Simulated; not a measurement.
# Calculated records

```json
{"subject": "Stack of 1T-ZrSe2 under TaGe2As4, shifted by a third of the diagonal in a perpendicular field", "lattice_ang": [[3.7251, -0.0, -0.0], [-1.8626, 3.2261, 0.0], [0.0, 0.0, 34.8842]], "atoms": [["Se", 0.6667, 0.3333, 0.258], ["Zr", 1.0, 1.0, 0.304], ["Se", 0.3333, 0.6667, 0.3501], ["As", 0.3333, 0.6667, 0.4503], ["Ge", 0.6667, 0.3333, 0.4833], ["As", 0.6667, 0.3333, 0.5534], ["Ta", 0.3333, 0.6667, 0.5961], ["As", 0.6667, 0.3333, 0.639], ["Ge", 0.6667, 0.3333, 0.709], ["As", 0.3333, 0.6667, 0.742]], "method": "plane-wave DFT, PBE-D4, built-in PAW (and 1 further level or step)", "program": "unnamed code", "settings_of_one_run": "cutoff 420 eV, 12×12×1 k-mesh, smearing width 0.02585 eV, 2 layers, stack of 1T-ZrSe2 under TaGe2As4, shifted by a third of the diagonal, PAW set soft 2", "cost": "9 runs, 16 min in all on 4 threads of AMD EPYC 9R14 (Zen 4), shared host (the runs of this entry)", "notes": "The program’s warnings: xc potential rough in thin density. There is no gap over 0.03 eV, with or without the field. The first relaxation ran with spin and lost its moment, and the later runs have none; other magnetic states were not tried. Spin-orbit coupling is left out, which matters for the bands of elements this heavy. The outer anions sit over the metal atoms, one of several polytypes of such layers and not the lowest for every compound.", "results": {"gap_without_field": "none", "work_function_upper_face": "4.94 eV", "step_between_the_vacuum_levels": "-0.264 eV", "equivalent_conductor_thickness_atoms_held": "18.9 Å"}}
```

[Logs are printed without paths, hosts, clocks, repeated set-up lines and the standing remarks that a program may print on its own settings, such as how far it seeks lower states.]

[Hosts, paths, dates, database ids (printed as entryN), source tags and the programs' standing remarks are cut or masked in the printed files.]

[Maps of the electrostatic potential energy from the program leave out the sawtooth potential of an applied field or a dipole correction, so their vacuum need not be flat; planar profiles and work functions include it.]
